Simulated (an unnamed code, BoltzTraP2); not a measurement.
# CsH (invented, h-BN type): band edges, effective masses and transport, part 2 of 3

How do electrons and holes move in CsH (invented, h-BN type)? Find the band edges, their curvature and the transport coefficients against doping.

unnamed code; DFT LDA, scalar-relativistic, plane waves, PAW.

So far, gap on the ground-state mesh (eV): step 2 (a first look on a coarse mesh) 2.49; step 3 (relaxing cell and atoms, k-mesh 9×9×4, smearing width 0.02 eV) 2.56. The relaxed cell has a = 5.095, c = 6.080 Å (conventional setting).

### 6. Band mesh and path

Transport needs the bands over the whole zone. They are solved at fixed density on 18×18×10 points, with empty bands.

Input file input.yaml:

```yaml
crystal:
  lattice:
    - [5.0945864297, -3.097e-07, 0.0]
    - [-2.5472929466, 4.4120414248, 0.0]
    - [0.0, 0.0, 6.0800395164]
  atoms:
    - { symbol: Cs, position: [0.3333333333, 0.6666666667, 0.25] }
    - { symbol: Cs, position: [0.6666666667, 0.3333333333, 0.75] }
    - { symbol: H, position: [0.6666666667, 0.3333333333, 0.25] }
    - { symbol: H, position: [0.3333333333, 0.6666666667, 0.75] }
kpoints:
  mp_grid: { grid: [6, 6, 4] }
  band_path:
    path:
      - [[0.0, 0.0, 0.0], [0.5, 0.0, 0.0], [0.33333333, 0.33333333, 0.0], [0.0, 0.0, 0.0], [0.0, 0.0, 0.5], [0.5, 0.0, 0.5], [0.33333333, 0.33333333, 0.5], [0.0, 0.0, 0.5]]
      - [[0.5, 0.0, 0.5], [0.5, 0.0, 0.0]]
      - [[0.33333333, 0.33333333, 0.5], [0.33333333, 0.33333333, 0.0]]
    npoints: 8
hamiltonian:
  xc: lda
scf:
  occupations: { method: gaussian, width: 0.01 }
  n_extra_bands: 10
output:
  eigenvalues: true
  boltztrap: { nscf_kmesh: [18, 18, 10] }
checkpoint:
  read: start.run
  write: ck
  compress: false
  write_wavefunctions: false
  write_every: 100000
```

Run with:

```
dft run input.yaml --threads 2 --pin off --max-ram 5120MiB --backend cpu --events-out ev --progress --plain --runs-dir out
```

Numbers of over 12 decimals in the logs are rounded to 6 here.

Output:

```text
[...]
Crystal: 4 atoms, lattice volume = 136.664 Å³
Basis set: ecut = 420 eV, 2691 PW (Γ)
Bands: 20, of which v1, the nominal top of the filled ones, is band 10 counted from 1 (9 counted from 0)
Symmetry: 24 space group operations
[...]
k-points: 21 of 144
[...]
SCF iter   2: F=-11041.651064 eV  HF=-11041.651064 eV  |F-HF|=1.82e-12  |Δ(HF+E_count)|=   1.08e-8  Δρ=1.13e-7  dr2=1.31e-11  ethr=1.00e-12  ⟨swp⟩=6.0  Hψ=1537  notcnv=0
SCF 1 converged in 2 iterations: F = -11041.651064 eV  dr2 = 1.31e-11
[...]
NSCF: frozen V_eff on 75 k-points
[...]
SCF converged after 2 iterations
Free energy (F): -11041.651064 eV
[...]
Internal energy: -11041.651064 eV  (E = F + TS)
E sigma→0 (E₀):  -11041.651064 eV
Fermi energy:    3.989638 eV
[...]
--- Band table (eV; the first three rows and the last of 21) ---
  k-point 0: bands = [... 6 lower, -5.0630, -4.8360, 1.0371, 1.5612, 6.6441, 6.9121, 6.9121, 7.8267, ... 6 higher]
  k-point 1: bands = [... 6 lower, -5.1095, -5.0351, 1.4133, 1.7734, 6.6221, 6.6221, 6.7407, 7.2694, ... 6 higher]
  k-point 2: bands = [... 6 lower, -5.2204, -5.2204, 1.9294, 1.9294, 6.6772, 6.6772, 6.6772, 6.6772, ... 6 higher]
  k-point 20: bands = [... 6 lower, -4.9140, -4.9140, 2.7109, 2.7109, 5.9655, 5.9655, 6.0971, 6.0971, ... 6 higher]
```

Elapsed: 13 s, on 2 threads of Arm Neoverse V1, shared host; peak memory 0.5 GiB.

The electronic bands at the labelled points (eV, zero at the Fermi level of the run; v1 is the highest filled band, c1 the lowest empty one):

```csv
point,v2,v1,c1,c2,c3,c4
Γ,-2.95,-2.43,2.65,2.92,2.92,3.84
halfway,-2.46,-2.14,1.39,2.92,3.32,3.43
M,-2.01,-1.94,1.42,2.29,3.00,3.70
halfway,-1.94,-1.89,1.49,2.04,3.38,3.81
K,-1.85,-1.85,1.61,1.88,3.90,3.90
halfway,-2.34,-2.07,1.31,2.62,3.39,3.48
Γ,-2.95,-2.43,2.65,2.92,2.92,3.84
halfway,-2.58,-2.22,2.63,2.63,2.75,3.28
A,-2.06,-2.06,2.69,2.69,2.69,2.69
halfway,-1.70,-1.70,1.43,1.43,3.22,3.22
L,-1.42,-1.42,1.37,1.37,3.39,3.39
halfway,-1.35,-1.35,1.52,1.52,2.82,2.82
H,-1.28,-1.28,1.98,1.98,2.11,2.11
halfway,-1.61,-1.61,1.37,1.37,3.19,3.19
A,-2.06,-2.06,2.69,2.69,2.69,2.69
jump to L,-1.42,-1.42,1.37,1.37,3.39,3.39
halfway,-1.76,-1.69,1.39,1.82,3.24,3.80
M,-2.01,-1.94,1.42,2.29,3.00,3.70
jump to H,-1.28,-1.28,1.98,1.98,2.11,2.11
halfway,-1.60,-1.60,1.74,1.99,2.77,2.77
K,-1.85,-1.85,1.61,1.88,3.90,3.90
```

On this path the gap is indirect, 2.59 eV, with the valence top at H and the conduction bottom between Γ and M. The least direct gap is 2.78 eV.

### 7. Locating the extrema

An extremum need not lie on a mesh point. Small steps around each candidate give slope and curvature, and a Newton step moves towards the true extremum.

input.yaml, the sections that differ from step 6:

```yaml
kpoints:
  mp_grid: { grid: [6, 6, 4] }
output:
  eigenvalues: true
  eigenstates:
    kpoints:
      - [0.0, 0.333333333, 0.4]
      - [0.032075015, 0.317295828, 0.4]
      - [-2.0e-09, 0.361111112, 0.4]
      - [0.0, 0.333333333, 0.438279331]
      - [0.022680459, 0.34163496, 0.4]
      - [0.022680462, 0.302351249, 0.4]
      - [0.022680461, 0.321993104, 0.427067574]
      - [0.022680461, 0.321993104, 0.372932426]
      - [-1.0e-09, 0.352975189, 0.427067574]
      - [-1.0e-09, 0.352975189, 0.372932426]
      - [-0.032075015, 0.349370839, 0.4]
      - [2.0e-09, 0.305555555, 0.4]
      - [0.0, 0.333333333, 0.361720669]
      - [-0.022680459, 0.325031707, 0.4]
      - [-0.022680462, 0.364315418, 0.4]
      - [-0.022680461, 0.344673562, 0.372932426]
      - [-0.022680461, 0.344673562, 0.427067574]
      - [1.0e-09, 0.313691478, 0.372932426]
      - [1.0e-09, 0.313691478, 0.427067574]
# crystal, hamiltonian, scf, checkpoint: as in step 6
```

Output:

```text
[...]
Crystal: 4 atoms, lattice volume = 136.664 Å³
Basis set: ecut = 420 eV, 2691 PW (Γ)
Bands: 20, of which v1, the nominal top of the filled ones, is band 10 counted from 1 (9 counted from 0)
Symmetry: 24 space group operations
[...]
k-points: 21 of 144
[...]
SCF iter   2: F=-11041.651064 eV  HF=-11041.651064 eV  |F-HF|=1.82e-12  |Δ(HF+E_count)|=   1.08e-8  Δρ=1.13e-7  dr2=1.31e-11  ethr=1.00e-12  ⟨swp⟩=6.0  Hψ=1537  notcnv=0
SCF 1 converged in 2 iterations: F = -11041.651064 eV  dr2 = 1.31e-11
[...]
SCF converged after 2 iterations
Free energy (F): -11041.651064 eV
[...]
Internal energy: -11041.651064 eV  (E = F + TS)
E sigma→0 (E₀):  -11041.651064 eV
Fermi energy:    3.989638 eV
[...]
--- Band table (eV; the first three rows and the last of 21) ---
  k-point 0: bands = [... 6 lower, -5.0630, -4.8360, 1.0371, 1.5612, 6.6441, 6.9121, 6.9121, 7.8267, ... 6 higher]
  k-point 1: bands = [... 6 lower, -5.1095, -5.0351, 1.4133, 1.7734, 6.6221, 6.6221, 6.7407, 7.2694, ... 6 higher]
  k-point 2: bands = [... 6 lower, -5.2204, -5.2204, 1.9294, 1.9294, 6.6772, 6.6772, 6.6772, 6.6772, ... 6 higher]
  k-point 20: bands = [... 6 lower, -4.9140, -4.9140, 2.7109, 2.7109, 5.9655, 5.9655, 6.0971, 6.0971, ... 6 higher]
```

Wall time 2.4 s (2 threads); peak memory 0.35 GiB; 4.5 s of CPU time.

### 8. Locating the extrema

input.yaml, the sections that differ from step 7:

```yaml
output:
  eigenvalues: true
  eigenstates:
    kpoints:
      - [0.0, 0.338362958, 0.369491986]
      - [0.010691672, 0.333017123, 0.369491986]
      - [-1.0e-09, 0.347622218, 0.369491986]
      - [0.0, 0.338362958, 0.382251763]
      - [0.007560153, 0.341130167, 0.369491986]
      - [0.007560154, 0.328035597, 0.369491986]
      - [0.007560154, 0.334582882, 0.37851451]
      - [0.007560154, 0.334582882, 0.360469461]
      - [0.0, 0.344910244, 0.37851451]
      - [0.0, 0.344910244, 0.360469461]
      - [-0.010691672, 0.343708794, 0.369491986]
      - [1.0e-09, 0.329103699, 0.369491986]
      - [0.0, 0.338362958, 0.356732209]
      - [-0.007560153, 0.335595749, 0.369491986]
      - [-0.007560154, 0.34869032, 0.369491986]
      - [-0.007560154, 0.342143035, 0.360469461]
      - [-0.007560154, 0.342143035, 0.37851451]
      - [0.0, 0.331815673, 0.360469461]
      - [0.0, 0.331815673, 0.37851451]
# crystal, kpoints, hamiltonian, scf, checkpoint: as in step 7
```

Output:

```text
[...]
Crystal: 4 atoms, lattice volume = 136.664 Å³
Basis set: ecut = 420 eV, 2691 PW (Γ)
Bands: 20, of which v1, the nominal top of the filled ones, is band 10 counted from 1 (9 counted from 0)
Symmetry: 24 space group operations
[...]
k-points: 21 of 144
[...]
--- Band table (eV; the first three rows and the last of 21) ---
  k-point 0: bands = [... 6 lower, -5.0630, -4.8360, 1.0371, 1.5612, 6.6441, 6.9121, 6.9121, 7.8267, ... 6 higher]
  k-point 1: bands = [... 6 lower, -5.1095, -5.0351, 1.4133, 1.7734, 6.6221, 6.6221, 6.7407, 7.2694, ... 6 higher]
  k-point 2: bands = [... 6 lower, -5.2204, -5.2204, 1.9294, 1.9294, 6.6772, 6.6772, 6.6772, 6.6772, ... 6 higher]
  k-point 20: bands = [... 6 lower, -4.9140, -4.9140, 2.7109, 2.7109, 5.9655, 5.9655, 6.0971, 6.0971, ... 6 higher]
[key lines of the parts left out:]
SCF converged after 2 iterations
Free energy (F): -11041.651064 eV
Fermi energy:    3.989638 eV
```

The job ended after 2.4 s (2 threads; peak memory 0.35 GiB).

### 9. Curvature at the band edges

Central differences along 13 directions give the curvature at each extremum. Two step lengths are used, which the caption names.

input.yaml, the sections that differ from step 8:

```yaml
output:
  eigenvalues: true
  eigenstates:
    kpoints:
      - [0.0, 0.337599246, 0.364091684]
      - [0.006486629, 0.334355932, 0.364091684]
      - [0.0, 0.343216831, 0.364091684]
      - [0.0, 0.337599246, 0.371833031]
      - [0.004586739, 0.339278109, 0.364091684]
      - [0.00458674, 0.331333643, 0.364091684]
      - [0.004586739, 0.335305876, 0.369565643]
      - [0.004586739, 0.335305876, 0.358617726]
      [... 98 more points cut here ...]
# crystal, kpoints, hamiltonian, scf, checkpoint: as in step 8
```

Output:

```text
[...]
Crystal: 4 atoms, lattice volume = 136.664 Å³
Basis set: ecut = 420 eV, 2691 PW (Γ)
Bands: 20, of which v1, the nominal top of the filled ones, is band 10 counted from 1 (9 counted from 0)
Symmetry: 24 space group operations
[...]
k-points: 21 of 144
[...]
SCF iter   2: F=-11041.651064 eV  HF=-11041.651064 eV  |F-HF|=1.82e-12  |Δ(HF+E_count)|=   1.08e-8  Δρ=1.13e-7  dr2=1.31e-11  ethr=1.00e-12  ⟨swp⟩=6.0  Hψ=1537  notcnv=0
SCF 1 converged in 2 iterations: F = -11041.651064 eV  dr2 = 1.31e-11
[...]
SCF converged after 2 iterations
Free energy (F): -11041.651064 eV
[...]
Internal energy: -11041.651064 eV  (E = F + TS)
E sigma→0 (E₀):  -11041.651064 eV
Fermi energy:    3.989638 eV
[...]
--- Band table (eV; the first three rows and the last of 21) ---
  k-point 0: bands = [... 6 lower, -5.0630, -4.8360, 1.0371, 1.5612, 6.6441, 6.9121, 6.9121, 7.8267, ... 6 higher]
  k-point 1: bands = [... 6 lower, -5.1095, -5.0351, 1.4133, 1.7734, 6.6221, 6.6221, 6.7407, 7.2694, ... 6 higher]
  k-point 2: bands = [... 6 lower, -5.2204, -5.2204, 1.9294, 1.9294, 6.6772, 6.6772, 6.6772, 6.6772, ... 6 higher]
  k-point 20: bands = [... 6 lower, -4.9140, -4.9140, 2.7109, 2.7109, 5.9655, 5.9655, 6.0971, 6.0971, ... 6 higher]
```

It took 6.4 s on 2 threads; peak memory 0.39 GiB.

This step gave:

```
gap                             : 2.544 eV
least direct gap at the extrema : 2.878 eV
```

Principal masses from central differences at 0.008 and 0.03 1/Å; none where several bands meet, where no mass tensor could be fitted or where the gap at the point is too small for a parabola. Band extrema:

```csv
band,point,k1,k2,k3,valleys in the zone,degeneracy,E - E_VBM (eV),direct gap there (eV),m1 (m_e),m2 (m_e),m3 (m_e),DOS mass of one valley (m_e),conductivity mass (m_e),non-parabolicity (1/eV)
conduction,"(0,0.34,0.36)",0,0.3376,0.3641,12,1,2.544,2.878,0.804,2.24,6.82,2.31,1.63,-
valence,H,0.3333,0.3333,-0.5,2,2,0,3.255,-,-,-,-,-,-
```

Cartesian directions of the cell. Directional masses, by row:

```csv
band,point,branch from the edge,offset from the edge (eV),m along 100 (m_e),m along 010 (m_e),m along 001 (m_e),m along 110 (m_e),m along 101 (m_e),m along 011 (m_e),m along 111 (m_e)
conduction,"(0,0.34,0.36)",1,0,6.76,0.818,2.13,1.46,3.26,1.4,1.91
valence,H,1,0,1.87,1.87,0.547,1.87,0.955,0.955,1.18
valence,H,2,0,1.87,1.87,0.547,1.87,0.798,0.798,0.96
```

The refined gap is 2.544 eV, 14 meV under the value on the ground-state mesh, which misses an extremum. Spin–orbit coupling is left out, and with these heavy atoms it can move the edges and change the masses.

[end of part 2 of 3]

[Launcher and loader lines and one remark on files are left out of these logs.]

[Logs are printed without paths, hosts, clocks, repeated set-up lines and the standing remarks that a program may print on its own settings, such as how far it seeks lower states.]

[Hosts, paths, dates, database ids (printed as entryN), source tags and the programs' standing remarks are cut or masked in the printed files.]
